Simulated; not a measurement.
# One crystal, many levels of theory: KLaMgWO6 (F-43m)

Wanted: a ladder of band gaps for KLaMgWO6 (F-43m), from density functionals to G0W0.

Method: density functionals, hybrids and G0W0, plane waves, PAW.

## 1. The starting structure

It takes space group F-43m (No. 216, cubic). The conventional cell has a = 7.993 Å, b = 7.993 Å, c = 7.993 Å, α = 90.00°, β = 90.00°, γ = 90.00°. Nearest to K lie 12 O at 2.83 Å. Nearest to La lie 12 O at 2.83 Å. Nearest to Mg lie 6 O at 2.06 Å. Nearest to W lie 6 O at 1.94 Å. Nearest to O lie 1 W at 1.94 Å and 1 Mg at 2.06 Å and 2 La at 2.83 Å and 2 K at 2.83 Å. Farther neighbours and most contacts between anions are not listed.

The cell and positions are those that the Materials Project relaxed with its own functionals (PBE, PBE+U or r2SCAN), kept fixed. At the settings of the band run the largest force is still 0.50 eV/Å. Spin-orbit coupling is left out unless a step names it.

The logs state that the PAW files were generated under PBE.

## 2. LDA on the 6×6×6 mesh

This step: DFT, LDA, plane waves, PAW; PAW set soft_1.

File input.yaml:

```yaml
crystal:
  lattice:
    - [0.0, 3.99643456, 3.99643456]
    - [3.99643456, 0.0, 3.99643456]
    - [3.99643456, 3.99643456, 0.0]
  atoms:
    - { symbol: K, position: [0.75, 0.75, 0.75] }
    - { symbol: La, position: [0.25, 0.25, 0.25] }
    - { symbol: Mg, position: [0.0, 0.0, 0.0] }
    - { symbol: W, position: [0.5, 0.5, 0.5] }
    - { symbol: O, position: [0.74286857, 0.25713143, 0.25713143] }
    - { symbol: O, position: [0.25713143, 0.74286857, 0.74286857] }
    - { symbol: O, position: [0.74286857, 0.74286857, 0.25713143] }
    - { symbol: O, position: [0.25713143, 0.25713143, 0.74286857] }
    - { symbol: O, position: [0.25713143, 0.74286857, 0.25713143] }
    - { symbol: O, position: [0.74286857, 0.25713143, 0.74286857] }
kpoints:
  mp_grid: { grid: [6, 6, 6] }
  band_path:
    path:
      - [0.0, 0.0, 0.0]
      - [-0.5, -0.5, 0.0]
      - [-0.375, -0.375, 0.25]
      - [-0.375, 0.0, 0.375]
      - [0.0, 0.0, 0.5]
      - [-0.5, -0.25, 0.25]
    npoints: 1
hamiltonian:
  xc: lda
  pseudopotentials: { kind: paw, paw: { folder: soft_1 }, xc_functional: pbe }
scf:
  occupations: { method: fixed }
  n_extra_bands: 7
output:
  eigenvalues: true
  forces: true
  stress: true
```

The run is started by

```bash
dft run input.yaml --threads 2 --pin off --max-ram 92160MiB --backend cuda --events-out ev --progress --plain --runs-dir out --devices 1 --max-vram 13GiB
```

Numbers of over 12 decimals in the logs are rounded to 6 here.

What it wrote:

```text
scf.n_extra_bands = 7 over 40 filled bands (N_el = 80.0): the run solves 47 bands
GPUs: using 1 of 1 available (devices: 1).
Engine: dft, x86_64-unknown-linux-gnu
Pseudopotentials: kind: paw
Pseudopotential: K, paw, valence charge 9, recommended cutoff 420 eV (normal), soft_1/K.paw
Pseudopotential: La, paw, valence charge 11, recommended cutoff 420 eV (normal), soft_1/La.paw
Pseudopotential: Mg, paw, valence charge 10, recommended cutoff 420 eV (normal), soft_1/Mg.paw
Pseudopotential: W, paw, valence charge 14, recommended cutoff 420 eV (normal), soft_1/W.paw
Pseudopotential: O, paw, valence charge 6, recommended cutoff 420 eV (normal), soft_1/O.paw
Functional definition: SPW92
  exchange = slater_x
  correlation = pw_c
device memory: the entry about to start is reckoned to put 2.4 GiB on a device that reports 46.4 GiB free (of which the cap on the GPU budget leaves the run 13.0 GiB)
GPU FFT provider: cuFFT
GPU libraries: cuBLAS 13.8.2, cuFFT 12.4.0, cuSOLVER 12.3.4
Crystal: 10 atoms, lattice volume = 127.658 Å³
Basis set: ecut = 420 eV, 2445 PW (Γ)
Bands: 47, of which v1, the nominal top of the filled ones, is band 40 counted from 1 (39 counted from 0)
Symmetry: 24 space group operations
Space group: F-43m (ITA 216), of the structure as read, at distance tolerance 5.0e-5 Å
k-points: 16 of 216 (time reversal used)
Non-local potential: K, projectors of the file, l = 0: 3, l = 1: 2, l = 2: 2
Non-local potential: La, projectors of the file, l = 0: 3, l = 1: 2, l = 2: 2, l = 3: 3
Non-local potential: Mg, projectors of the file, l = 0: 3, l = 1: 2, l = 2: 1
Non-local potential: W, projectors of the file, l = 0: 3, l = 1: 2, l = 2: 2, l = 3: 1
Non-local potential: O, projectors of the file, l = 0: 2, l = 1: 2, l = 2: 1
PAW form: soft (Blöchl's): semilocal exchange-correlation on the pseudo side does not see the compensation charge
PAW frozen core: K, regenerated for the run's functional, and the local potential with it (the file was generated under x = pbe(κ = 0.804, μ = 0.219515), c = pbe(β = 0.066725))
PAW frozen core: La, regenerated for the run's functional, and the local potential with it (the file was generated under x = pbe(κ = 0.804, μ = 0.219515), c = pbe(β = 0.066725))
PAW frozen core: Mg, regenerated for the run's functional, and the local potential with it (the file was generated under x = pbe(κ = 0.804, μ = 0.219515), c = pbe(β = 0.066725))
PAW frozen core: W, regenerated for the run's functional, and the local potential with it (the file was generated under x = pbe(κ = 0.804, μ = 0.219515), c = pbe(β = 0.066725))
PAW frozen core: O, regenerated for the run's functional, and the local potential with it (the file was generated under x = pbe(κ = 0.804, μ = 0.219515), c = pbe(β = 0.066725))
PAW one-centre angular grid: K, 110 points (default); XC on 64 Gauss nodes
PAW one-centre angular grid: La, 590 points (default); XC on 64 Gauss nodes
PAW one-centre angular grid: Mg, 110 points (default); XC on 64 Gauss nodes
PAW one-centre angular grid: W, 590 points (default); XC on 64 Gauss nodes
PAW one-centre angular grid: O, 110 points (default); XC on 64 Gauss nodes
Initial density: superposition of atomic densities (chi_scale 0.1, normalization cell, long waves kept (reshape's long-wave potential 0.01 eV rms))
Initial wavefunctions: pseudopotential atomic-orbital guess
GPU buffer pool allocated for 64000 grid points (all kernels)
GPU transforms: local potential and band sums: pruned to the plane-wave sphere, on 40×40×40
Functional: x = slater, c = lda
SCF iter   1: F=—  HF=-22952.415478 eV  |F-HF|=—  |Δ(HF+E_count)|=         —  Δρ=7.85e-2  dr2=1.62e1  ethr=3.10e-3  ⟨swp⟩=3.4  Hψ=2317  notcnv=0  defer=10
preconditioner: auto → Resta (q_TF=auto, 2.524 Å⁻¹)  ε∞=8.9  [insulator: Δε(μ)=1.387 eV  Ē_g=9.043 eV  n_scr=26 (ndim 8)  ℏωp=25.5 eV  f_vac=0.000  ε∞_Penn≈8.9]
SCF iter   2: F=—  HF=-22948.788927 eV  |F-HF|=—  |Δ(HF+E_count)|=    3.63e0  Δρ=3.49e-2  dr2=2.41e0  ethr=3.10e-3  ⟨swp⟩=3.2  Hψ=1695  notcnv=0  defer=22
SCF iter   3: F=—  HF=-22948.212313 eV  |F-HF|=—  |Δ(HF+E_count)|=   5.77e-1  Δρ=9.53e-3  dr2=1.35e-1  ethr=3.01e-3  ⟨swp⟩=4.8  Hψ=2397  notcnv=0  defer=30
SCF iter   4: F=—  HF=-22948.175910 eV  |F-HF|=—  |Δ(HF+E_count)|=   3.64e-2  Δρ=3.55e-3  dr2=2.38e-2  ethr=1.69e-4  ⟨swp⟩=2.6  Hψ=1364  notcnv=0  defer=58
SCF iter   5: F=—  HF=-22948.167992 eV  |F-HF|=—  |Δ(HF+E_count)|=   7.92e-3  Δρ=1.61e-3  dr2=4.92e-3  ethr=2.97e-5  ⟨swp⟩=2.0  Hψ=1168  notcnv=0  defer=72
SCF iter   6: F=—  HF=-22948.166935 eV  |F-HF|=—  |Δ(HF+E_count)|=   1.06e-3  Δρ=1.21e-3  dr2=2.15e-3  ethr=6.15e-6  ⟨swp⟩=4.5  Hψ=1368  notcnv=0  defer=72
SCF iter   7: F=—  HF=-22948.166526 eV  |F-HF|=—  |Δ(HF+E_count)|=   4.09e-4  Δρ=3.25e-4  dr2=2.16e-4  ethr=2.68e-6  ⟨swp⟩=2.1  Hψ=1081  notcnv=0  defer=68
SCF iter   8: F=—  HF=-22948.166340 eV  |F-HF|=—  |Δ(HF+E_count)|=   1.86e-4  Δρ=5.57e-5  dr2=9.59e-6  ethr=2.70e-7  ⟨swp⟩=2.0  Hψ=1089  notcnv=0  defer=71
SCF iter   9: F=—  HF=-22948.166394 eV  |F-HF|=—  |Δ(HF+E_count)|=   5.39e-5  Δρ=1.09e-5  dr2=3.49e-7  ethr=1.20e-8  ⟨swp⟩=2.0  Hψ=1182  notcnv=0  defer=36
SCF iter  10: F=-22948.166394 eV  HF=-22948.166394 eV  |F-HF|=1.08e-8  |Δ(HF+E_count)|=   1.54e-7  Δρ=2.49e-6  dr2=1.44e-8  ethr=1.25e-10  ⟨swp⟩=12.8  Hψ=3683  notcnv=0
SCF 1 converged in 10 iterations: F = -22948.166394 eV  dr2 = 1.44e-8
[...]
device memory: the entry about to start is reckoned to put 1.7 GiB on a device that reports 49.0 GiB free (of which the cap on the GPU budget leaves the run 13.0 GiB)
NSCF: frozen V_eff on 6 k-points
SCF converged after 10 iterations
Free energy (F): -22948.166394 eV
Harris-Foulkes:  -22948.166394 eV  (|F-HF|=1.08e-8)
Internal energy: -22948.166394 eV  (E = F + TS)
E sigma→0 (E₀):  -22948.166394 eV
Fermi energy:    8.727852 eV
--- Per-component energies (eV) ---
  E_band       = -611.068457
  E_kinetic    = 1926.711000
  E_local      = -5245.769763  (includes V_loc(G=0)·N_el)
  E_nonlocal   = 607.766681
  E_hartree    = 1899.415696
  E_xc         = -988.465635
  E_vxc        = -1116.094023  (∫ρ·V_xc dr)
  E_paw        = -15499.413093  (= ΣΔE_a)
  E_vpaw       = -582.521697  (= ΣTr[D̂ρ^β])
  E_aug_tail   = 0.004901  (compensation charges beyond the density's cutoff)
  E_ewald      = -5650.010765
  E_core_change = 1.594584  (= ΣΔE_core)
  E_smearing   = -0.000000  (= −TS)
  E_closure    = 0.000000  (closes the sum)
  Σ components = -22948.166394   (vs F -22948.166394, Δ=0.00e0)
--- Forces (eV/Å), atoms counted from 1 ---
  atom   1  K     -0.00000000     0.00000000    -0.00000000
  atom   2  La     0.00000000    -0.00000000    -0.00000000
  atom   3  Mg    -0.00000000     0.00000000     0.00000000
  atom   4  W     -0.00000000     0.00000000     0.00000000
  atom   5  O      0.81358557     0.00000000    -0.00000000
  atom   6  O     -0.81358557    -0.00000000     0.00000000
  atom   7  O      0.00000000    -0.00000000    -0.81358557
  atom   8  O     -0.00000000     0.00000000     0.81358557
  atom   9  O      0.00000000     0.81358557     0.00000000
  atom  10  O      0.00000000    -0.81358557    -0.00000000
  max |Σ_I F_I| component: 2.31e-16 eV/Å
--- Stress (GPa, compression-positive) ---
      -12.769961       0.000000      -0.000000
        0.000000     -12.769961       0.000000
       -0.000000       0.000000     -12.769961
  P = ⅓ Tr σ = -12.7700 GPa (-127.700 kbar)
--- Band table (eV; the first three rows and the last of 16) ---
  k-point 0: bands = [... 36 lower, 8.2278, 8.7279, 8.7279, 8.7279, 11.3865, 11.3865, 11.3865, 11.9389, ... 3 higher]
  k-point 1: bands = [... 36 lower, 8.1657, 8.5790, 8.5790, 8.6590, 11.4541, 11.5052, 11.5052, 11.9336, ... 3 higher]
  k-point 2: bands = [... 36 lower, 8.0283, 8.2784, 8.2784, 8.5011, 11.5566, 11.6480, 11.6480, 11.9271, ... 3 higher]
  k-point 15: bands = [... 36 lower, 7.4937, 7.7449, 7.9501, 8.4989, 11.4219, 11.8571, 11.8597, 11.8760, ... 3 higher]
```

Wall time 8.8 s (1 × NVIDIA H100 80GB HBM3 (shared by 6 runs) with 2 threads of AMD EPYC 7R13 (Zen 3), shared host); peak memory 0.97 GiB; 14 s of CPU time.

The column dr2 measures how far the density is from self-consistency, as an energy; F and HF (Harris–Foulkes) agree once it is small.

Numbers from this step:

- pressure: -12.77 GPa
- gap: 2.426 eV
- valence top at: Γ
- conduction bottom at: X
- least direct gap: 2.472 eV

Over mesh and listed points the gap is 2.426 eV, from k = Γ to k = (-0.500, -0.500, 0.000). The least direct gap found is 2.472 eV, at k = (-0.500, -0.500, 0.000). The pressure in this cell is -13 GPa; the cell is kept.

## 3. PBEsol on the 6×6×6 mesh

This step: DFT, PBEsol, plane waves, PAW; PAW set soft_1.

input.yaml, as its differences from that of step 2:

```diff
@@ -28,3 +28,3 @@
 hamiltonian:
-  xc: lda
+  xc: pbesol
   pseudopotentials: { kind: paw, paw: { folder: soft_1 }, xc_functional: pbe }
@@ -37 +37,5 @@
   stress: true
+  write_density: true
+  write_potential: true
+  elf: true
+  volumetric_format: npy
```

What it wrote:

```text
[...]
GPUs: using 1 of 1 available (devices: 1).
[...]
GPU FFT provider: cuFFT
GPU libraries: cuBLAS 13.8.2, cuFFT 12.4.0, cuSOLVER 12.3.4
Crystal: 10 atoms, lattice volume = 127.658 Å³
Basis set: ecut = 420 eV, 2445 PW (Γ), exchange–correlation on 80×80×80 points (8 copies of the dense FFT grid, shifted against one another)
Bands: 47, of which v1, the nominal top of the filled ones, is band 40 counted from 1 (39 counted from 0)
Symmetry: 24 space group operations
[...]
k-points: 16 of 216 (time reversal used)
[...]
GPU buffer pool allocated for 64000 grid points (all kernels)
[...]
SCF iter   1: F=—  HF=-23227.489831 eV  |F-HF|=—  |Δ(HF+E_count)|=         —  Δρ=7.88e-2  dr2=1.61e1  ethr=3.10e-3  ⟨swp⟩=3.4  Hψ=2516  notcnv=0  defer=10
[...]
atom   5  O      0.69345155     0.00000000    -0.00000000
  atom   6  O     -0.69345155    -0.00000000     0.00000000
  atom   7  O      0.00000000    -0.00000000    -0.69345155
  atom   8  O     -0.00000000     0.00000000     0.69345155
  atom   9  O     -0.00000000     0.69345155     0.00000000
  atom  10  O      0.00000000    -0.69345155    -0.00000000
  max |Σ_I F_I| component: 1.09e-16 eV/Å
--- Stress (GPa, compression-positive) ---
       -7.966539      -0.000000      -0.000000
        0.000000      -7.966539       0.000000
       -0.000000       0.000000      -7.966539
  P = ⅓ Tr σ = -7.9665 GPa (-79.665 kbar)
--- Band table (eV; the first three rows and the last of 16) ---
  k-point 0: bands = [... 36 lower, 8.4753, 8.9725, 8.9725, 8.9725, 11.6693, 11.6693, 11.6693, 12.2398, ... 3 higher]
  k-point 1: bands = [... 36 lower, 8.4135, 8.8238, 8.8238, 8.9038, 11.7397, 11.7902, 11.7902, 12.2339, ... 3 higher]
  k-point 2: bands = [... 36 lower, 8.2759, 8.5240, 8.5240, 8.7455, 11.8464, 11.9371, 11.9371, 12.2269, ... 3 higher]
  k-point 15: bands = [... 36 lower, 7.7446, 7.9932, 8.1971, 8.7449, 11.7128, 12.1518, 12.1575, 12.1752, ... 3 higher]
[key lines of the parts left out:]
SCF converged after 10 iterations
Free energy (F): -23223.441905 eV
Fermi energy:    8.972508 eV
```

Elapsed: 8.8 s, on 1 × NVIDIA H100 80GB HBM3 (shared by 6 runs) with 2 threads; peak memory 0.99 GiB.

This step gave:

| Quantity | Value |
| --- | --- |
| pressure | -7.967 GPa |
| gap | 2.474 eV |
| valence top at | Γ |
| conduction bottom at | X |
| least direct gap | 2.519 eV |

Over mesh and listed points the gap is 2.474 eV, from k = Γ to k = (-0.500, -0.500, 0.000). The least direct gap found is 2.519 eV, at k = (-0.500, -0.500, 0.000). The pressure in this cell is -8 GPa; the cell is kept. PBEsol against LDA: 2.474 − 2.426 = +0.048 eV, with the same mesh, files and cutoff, and both edges at the same k points.

## 4. PBE on the 6×6×6 mesh

Levels along a band path and on the mesh show where this functional puts the band edges.

This step: DFT, PBE, plane waves, PAW; PAW set soft_1.

input.yaml, the sections that differ from step 3:

```yaml
kpoints:
  mp_grid: { grid: [6, 6, 6] }
  band_path:
    path:
      - [[0.0, 0.0, 0.0], [-0.5, -0.5, 0.0], [-0.375, -0.375, 0.25]]
      - [[-0.375, 0.0, 0.375], [0.0, 0.0, 0.0], [0.0, 0.0, 0.5], [-0.5, -0.25, 0.25], [-0.5, -0.5, 0.0]]
    npoints: 10
hamiltonian:
  xc: pbe
  pseudopotentials: { kind: paw, paw: { folder: soft_1 } }
scf:
  occupations: { method: fermi_dirac, width: 0.02 }
  n_extra_bands: 7
# crystal, output: as in step 3
```

What it wrote:

```text
[...]
GPUs: using 1 of 1 available (devices: 1).
[...]
GPU FFT provider: cuFFT
GPU libraries: cuBLAS 13.8.2, cuFFT 12.4.0, cuSOLVER 12.3.4
Crystal: 10 atoms, lattice volume = 127.658 Å³
Basis set: ecut = 420 eV, 2445 PW (Γ), exchange–correlation on 80×80×80 points (8 copies of the dense FFT grid, shifted against one another)
[...]
k-point 0: bands = [... 36 lower, 8.6168, 9.1105, 9.1105, 9.1105, 11.8625, 11.8625, 11.8625, 12.3520, ... 3 higher]
  k-point 1: bands = [... 36 lower, 8.5563, 8.9650, 8.9650, 9.0430, 11.9221, 11.9720, 11.9720, 12.3456, ... 3 higher]
  k-point 2: bands = [... 36 lower, 8.4214, 8.6701, 8.6701, 8.8876, 12.0090, 12.0994, 12.0994, 12.3379, ... 3 higher]
  k-point 15: bands = [... 36 lower, 7.9005, 8.1453, 8.3497, 8.8883, 11.8808, 12.2709, 12.2764, 12.2877, ... 3 higher]
[key lines of the parts left out:]
SCF converged after 10 iterations
Free energy (F): -23513.536626 eV
Fermi energy:    10.379871 eV
P = ⅓ Tr σ = -2.6065 GPa (-26.065 kbar)
```

It took 4.9 s on 1 × NVIDIA H100 80GB HBM3 (shared by 6 runs) with 2 threads; peak memory 1 GiB; 6.2 s of CPU time.

Numbers from this step:

* pressure: -2.607 GPa
* gap: 2.525 eV
* valence top at: Γ
* conduction bottom at: X
* least direct gap: 2.568 eV

Over mesh and path the gap is 2.525 eV, from k = Γ to k = (-0.500, -0.500, 0.000). The least direct gap found is 2.568 eV, at k = (-0.500, -0.500, 0.000). PBE against PBEsol: 2.525 − 2.474 = +0.051 eV, with the same mesh, files and cutoff, and both edges at the same k points.

## 5. PBE+SOC on the 6×6×6 mesh

This run has two-component orbitals with spin-orbit coupling.

This step: DFT, PBE with spin-orbit coupling, plane waves, PAW; PAW set soft_1.

input.yaml, the sections that differ from step 4:

```yaml
kpoints:
  mp_grid: { grid: [6, 6, 6] }
  band_path:
    path:
      - [0.0, 0.0, 0.0]
      - [-0.5, -0.5, 0.0]
      - [-0.375, -0.375, 0.25]
      - [-0.375, 0.0, 0.375]
      - [0.0, 0.0, 0.5]
      - [-0.5, -0.25, 0.25]
    npoints: 1
hamiltonian:
  xc: pbe
  pseudopotentials: { kind: paw_fr, paw: { folder: soft_1 } }
scf:
  occupations: { method: fixed }
  n_extra_bands: 14
magnetization:
  noncollinear: true
  spin_orbit: true
# crystal, output: as in step 4
```

What it wrote:

```text
[...]
GPUs: using 1 of 1 available (devices: 1).
[...]
non-collinear run that drives no moment, with spin-orbit: no starting moment large enough to seed its density (crystal.atoms[].spin), no starting occupations that ask for one, no magnetisation constraint and no magnetic field, so the semilocal B_xc is pinned to zero
[...]
k-point 1: bands = [... 76 lower, 8.9675, 8.9682, 9.0364, 9.0364, 11.8337, 11.8337, 11.8689, 11.8788, ... 10 higher]
  k-point 2: bands = [... 76 lower, 8.6804, 8.6821, 8.8805, 8.8805, 11.9384, 11.9384, 11.9999, 12.0167, ... 10 higher]
  k-point 15: bands = [... 76 lower, 8.3360, 8.3553, 8.8809, 8.8817, 11.8343, 11.8821, 12.1617, 12.1743, ... 10 higher]
[key lines of the parts left out:]
SCF converged after 10 iterations
Magnetization: |M| = 0.0000 μB,  M = (+0.0000, +0.0000, +0.0000) μB
Free energy (F): -23543.539852 eV
Fermi energy:    9.108668 eV
P = ⅓ Tr σ = -2.6805 GPa (-26.805 kbar)
```

It took 11 s on 1 × NVIDIA H100 80GB HBM3 (shared by 6 runs) with 2 threads; peak memory 1.2 GiB; 9.8 s of CPU time.

Numbers from this step:

| Property | Result |
| --- | --- |
| pressure | -2.681 GPa |
| gap | 2.513 eV |
| valence top at | Γ |
| conduction bottom at | X |
| least direct gap | 2.561 eV |

Over mesh and listed points the gap is 2.513 eV, from k = Γ to k = (-0.500, -0.500, 0.000). The least direct gap found is 2.561 eV, at k = (-0.500, -0.500, 0.000). PBE+SOC against PBE: 2.513 − 2.525 = −0.012 eV, with the same mesh, set of files (read in its fully relativistic form for the spin-orbit run) and cutoff, and both edges at the same k points. The spin-orbit run sees mesh and listed points alone, so its gap is an upper bound: the coupling can move an edge off these points, the more so as this crystal has no centre of inversion, and the change over the zone, its sign included where it is small, is not known.

## 6. r2SCAN on the 6×6×6 mesh

r2SCAN is a meta-GGA: it depends on the kinetic-energy density as well as on the density and its gradient.

This step: DFT, r2SCAN, plane waves, PAW; PAW set soft_1.

input.yaml, as its differences from that of step 5:

```diff
@@ -28,10 +28,7 @@
 hamiltonian:
-  xc: pbe
-  pseudopotentials: { kind: paw_fr, paw: { folder: soft_1 } }
+  xc: r2scan
+  pseudopotentials: { kind: paw, paw: { folder: soft_1 } }
 scf:
   occupations: { method: fixed }
-  n_extra_bands: 14
-magnetization:
-  noncollinear: true
-  spin_orbit: true
+  n_extra_bands: 7
 output:
```

What it wrote:

```text
[...]
GPUs: using 1 of 1 available (devices: 1).
[...]
GPU FFT provider: cuFFT
GPU libraries: cuBLAS 13.8.2, cuFFT 12.4.0, cuSOLVER 12.3.4
Crystal: 10 atoms, lattice volume = 127.658 Å³
Basis set: ecut = 500 eV, 3287 PW (Γ), exchange–correlation on 180×180×180 points (64 copies of the dense FFT grid, shifted against one another)
[...]
k-point 0: bands = [... 36 lower, 8.2559, 8.7635, 8.7635, 8.7635, 11.8746, 11.8746, 11.8746, 12.6053, ... 3 higher]
  k-point 1: bands = [... 36 lower, 8.1941, 8.6170, 8.6170, 8.6934, 11.9527, 11.9972, 11.9972, 12.5942, ... 3 higher]
  k-point 2: bands = [... 36 lower, 8.0579, 8.3152, 8.3152, 8.5294, 12.0839, 12.1623, 12.1623, 12.5822, ... 3 higher]
  k-point 15: bands = [... 36 lower, 7.5362, 7.7725, 7.9899, 8.5381, 11.9385, 12.4270, 12.4930, 12.5288, ... 3 higher]
[key lines of the parts left out:]
SCF converged after 10 iterations
Free energy (F): -23556.379213 eV
Fermi energy:    8.763499 eV
P = ⅓ Tr σ = -7.0990 GPa (-70.990 kbar)
```

Wall time 7.8 s (1 × NVIDIA H100 80GB HBM3 (shared by 6 runs) with 2 threads); peak memory 1.3 GiB.

This step gave:

| Quantity | Value |
| --- | --- |
| pressure | -7.099 GPa |
| gap | 2.907 eV |
| valence top at | Γ |
| conduction bottom at | X |
| least direct gap | 2.951 eV |

Over mesh and listed points the gap is 2.907 eV, from k = Γ to k = (-0.500, -0.500, 0.000). The least direct gap found is 2.951 eV, at k = (-0.500, -0.500, 0.000). The pressure in this cell is -7 GPa; the cell is kept. r2SCAN against PBE: 2.907 − 2.525 = +0.382 eV. The runs also differ in plane-wave cutoff (420 eV and 500 eV), so how much of this comes from the functional alone is not known.

(Continued in part 2 of 3.)

[Paths, hosts, dates, memory and timing lines, banners, echoed tables and standing remarks are left out of the program output.]

[Logs are printed without paths, hosts, clocks, repeated set-up lines and the standing remarks that a program may print on its own settings, such as how far it seeks lower states.]

[Runs of the session that timed out or met a known fault of the program may be left out.]

[Cells called generated may have been cut or substituted from an entry of the Crystallography Open Database or the Materials Project.]

[Hosts, paths, dates, database ids (printed as entryN), source tags and the programs' standing remarks are cut or masked in the printed files.]

[Where an RPA ε∞ is given, it is that of the G0W0 mesh and is not shown converged in it. Names of k-points follow the symmetry that the program found, which can be lower than the space group named. Band edges on a path are those of the sampled points; other points can move an edge, and change direct to indirect where valleys lie close.]

[Hybrid gaps are those of their k-mesh and are not shown converged in it.]
